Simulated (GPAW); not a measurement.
Records of electronic-structure calculations. Some values are withheld and marked by numbers in brackets.

### Nb2NOS MXene monolayer in an electric field

The cell holds 5 atoms: 1 S, 2 Nb, 1 N and 1 O. Its edges and angles: a = 3.175 Å, b = 3.175 Å, c = 23.067 Å, α = 90.0°, β = 90.0°, γ = 120.0°. Vacuum lies along c.

```xyz
5
Lattice="3.1747 0.0000 0.0000 -1.5874 2.7494 0.0000 0.0000 0.0000 23.0674" Properties=species:S:1:pos:R:3
S     0.0000    1.8329    9.0000
Nb    1.5874    0.9165   10.6487
N     0.0000    0.0000   11.8971
Nb    0.0000    1.8329   13.0263
O     1.5874    0.9165   14.0674
```

```yaml
method: GPAW, PAW setups; slab in vacuum (and 2 further levels or steps)
program: GPAW 26.7.0
settings_of_one_run: mode pw, cutoff 500 eV, PBE, k mesh (12, 12), fermi-dirac smearing, smearing width 0.05 eV, nbands 160, dipole on, probe 6.8 Å, vac 9 Å
cost: 10 runs, 31 min in all on 1 thread of INTEL XEON PLATINUM 8581C at 2.30GHz (Emerald Rapids), shared host (the runs of this entry)
notes: The cell holds an odd number of electrons, so without spin polarisation it must come out metallic and without a moment, whatever its true state. The layer’s cell and atoms come from the relaxation; spin-orbit coupling and temperature are left out.
work_function_upper_and_lower_face: 5.401 and 5.377 eV
dipole_along_the_normal: -0.00145 e Å
induced_dipole_per_field: [1]
out_of_plane_polarisability_per_area_alpha_eps_0_a: 6.56 Å
```

**Question.** What are the withheld values?

[1] induced dipole per field (Nb2NOS MXene monolayer): 0.316 e Å per V/Å. The field induces 0.316 e Å per V/Å, a polarisable thickness α/(ε0 A) of 6.56 Å beside 5.07 Å between the outermost nuclei. A perfect conductor would give the distance between its two image planes; a dielectric of thickness t gives t(1 - 1/ε).

[Logs are printed without paths, hosts, clocks, repeated set-up lines and the standing remarks that a program may print on its own settings, such as how far it seeks lower states.]

[Hosts, paths, dates, database ids (printed as entryN), source tags and the programs' standing remarks are cut or masked in the printed files.]
